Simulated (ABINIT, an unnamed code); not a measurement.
**Tl2Te (Fm-3m): phonons by linear response**

It takes space group Fm-3m (No. 225, cubic). Conventional cell: a = 7.415 Å, b = 7.415 Å, c = 7.415 Å, α = 90.00°, β = 90.00°, γ = 90.00°. Nearest to Te lie 8 Tl at 3.21 Å. Nearest to Tl lie 4 Te at 3.21 Å. Farther neighbours and most contacts between anions are not listed.

```xyz
3
Lattice="0.0000 3.7075 3.7075 3.7075 0.0000 3.7075 3.7075 3.7075 0.0000" Properties=species:S:1:pos:R:3 pbc="T T T"
Te    0.0000    0.0000    0.0000
Tl    1.8537    1.8537    1.8537
Tl    5.5612    5.5612    5.5612
```

- method: DFT LDA, scalar-relativistic, plane waves, HGH norm-conserving pseudopotentials
- program: ABINIT 10.8.3
- settings of one run: cutoff 20 Ha, 8×8×8 k-mesh, nonlocal form spherical harmonics, fixed occupations, tolvrs 1.00e-10, 2×2×2 q-mesh
- notes: The structure was built from a prototype and need not be the compound’s stable phase. The program’s warnings: Pseudopotential file pspxc: 1, not equal TO input ixc: 7 
 and ASR/=0 not allowed with q/=0 => ASR reset to 0 locally 
. The field response is not converged in its k mesh. ε∞, the Born charges and what follows from them are probably not converged in the k mesh. The most unstable solved mode lies at q = (0.5, 0.5, 0), on the zone boundary, so the distortion that it points to doubles the cell. These are harmonic frequencies at zero temperature: anharmonic shifts and linewidths and thermal expansion are left out. Spin-orbit coupling is left out, which can matter for the heavy elements here. The HGH files keep few electrons and have no core correction, which is cheap but rough for Tl.
- space group after relaxation: Fm-3m
- volume per atom: 34.0 Å³
- highest optical zone-centre mode (no LO-TO term): 85.5 cm⁻¹
- lowest optical zone-centre mode: 60.2 cm⁻¹
- highest mode moved by the LO-TO term (probably not converged in the k mesh): 94.1 cm⁻¹
- mean high-frequency dielectric constant (probably not converged in the k mesh): 27.9
- largest Born charge in size (third of the trace) (probably not converged in the k mesh): 2.85 e
- mean static dielectric constant (probably not converged in the k mesh): 33.8
- q mesh: 2×2×2
- lowest mode on the q mesh (acoustic ones at the zone centre apart): -27.8 cm⁻¹
- imaginary modes on the q mesh: yes

Tl2Te (Fm-3m) is unstable: a mode solved on the 2×2×2 mesh is imaginary, 28i cm⁻¹; its spectrum reaches 94 cm⁻¹. At the LDA level the optical modes of Tl2Te (Fm-3m) at the zone centre (no LO-TO term) run from 60 to 86 cm⁻¹.

Measured cost of this study's runs, whether or not they are used above (LDA, Tl2Te, 3 atoms), on shared hosts:

| program | run | k-mesh | cutoff | q-mesh | hardware | wall time |
| --- | --- | --- | --- | --- | --- | --- |
| unnamed code | SCF | 4×4×4 | 1120 eV | – | 4 threads of Arm Neoverse V2 | 1.4 s |
| unnamed code | cell relaxation | 6×6×6 | 1120 eV | – | 4 threads of Arm Neoverse V2 | 15 s |
| unnamed code | cell relaxation | 8×8×8 | 1120 eV | – | 4 threads of Arm Neoverse V2 | 13 s |

Each time is that of one step. Some steps read the files of earlier runs, which need not all be listed here.

[Host names and launcher messages were left out of these logs when they were recorded.]

[Logs are printed without paths, hosts, clocks, repeated set-up lines and the standing remarks that a program may print on its own settings, such as how far it seeks lower states.]

[Hosts, paths, dates, database ids (printed as entryN), source tags and the programs' standing remarks are cut or masked in the printed files.]
